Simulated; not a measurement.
Related calculations, starting from Ge2MoN4 (monolayer).

The cell holds 7 atoms: 1 Mo, 4 N and 2 Ge. Cell: a = 2.974 Å, b = 2.974 Å, c = 37.700 Å, α = 90.0°, β = 90.0°, γ = 120.0°. Vacuum lies along c.

```xyz
7
Lattice="2.9743 0.0000 0.0000 -1.4872 2.5759 0.0000 0.0000 0.0000 37.7000" Properties=species:S:1:pos:R:3
Mo    0.0000    0.0000   18.8500
N     0.0000    1.7172   20.0456
N     0.0000    1.7172   17.6544
Ge    0.0000    1.7172   21.8912
Ge    0.0000    1.7172   15.8088
N     1.4872    0.8586   22.4851
N     1.4872    0.8586   15.2149
```

The structure was relaxed with LDA. The runs that relaxed it are not among those shown.

G0W0 on LDA, 6×6×1 mesh, PAW set soft_1 files, bands and screening cutoff raised together. Program: an electronic-structure code.

```csv
run,1000 / bands,G0W0 gap (eV)
"662 bands, 97.5 eV",1.511,1.716
"190 bands, 39 eV",5.263,1.727
"87 bands, 19.5 eV",11.49,1.775
```

Fit the values against 1000 / bands by a straight line and predict the withheld run, 374 bands, 65 eV (1000 / bands = 2.674). How good is the prediction?

Least squares: the means are x = 6.089 and y = 1.739 eV; Σ(x − x̄)(y − ȳ) = 0.3119 and Σ(x − x̄)² = 50.86, so the slope is 0.006132.

G0W0: 1.702 +0.00613 x eV, with an r.m.s. residual of 0.005 eV. It predicts 1.718 eV; the run gave 1.700 eV, a miss of −0.018 eV, 24 % of the range of the series. The form is too simple for this series.

With all rows in place the slope between neighbours lies between -0.01394 and +0.01046, so the series is no line and its intercept is not to be trusted.

Limits: not at the basis limit; coarse mesh for a sheet; no spin-orbit coupling.

[Paths, hosts, dates, memory and timing lines, banners, echoed tables and standing remarks are left out of the program output.]

Measured cost of this study's runs, whether or not they are used above (G0W0, LDA, Ge2MoN4, 7 atoms, k-mesh 6×6×1, cutoff 420 eV, contour deformation), all on 4 threads of Arm Neoverse N1, shared host:

| empty bands | screening cutoff | wall time |
| --- | --- | --- |
| 343 | 65 eV | 5.8 min |
| 159 | 39 eV | 98 s |
| 56 | 19.5 eV | 43 s |
| 631 | 97.5 eV | 22 min |

[Logs are printed without paths, hosts, clocks, repeated set-up lines and the standing remarks that a program may print on its own settings, such as how far it seeks lower states.]

[Runs of the session that timed out or met a known fault of the program may be left out.]

[Cells called generated may have been cut or substituted from an entry of the Crystallography Open Database or the Materials Project.]

[Hosts, paths, dates, database ids (printed as entryN), source tags and the programs' standing remarks are cut or masked in the printed files.]
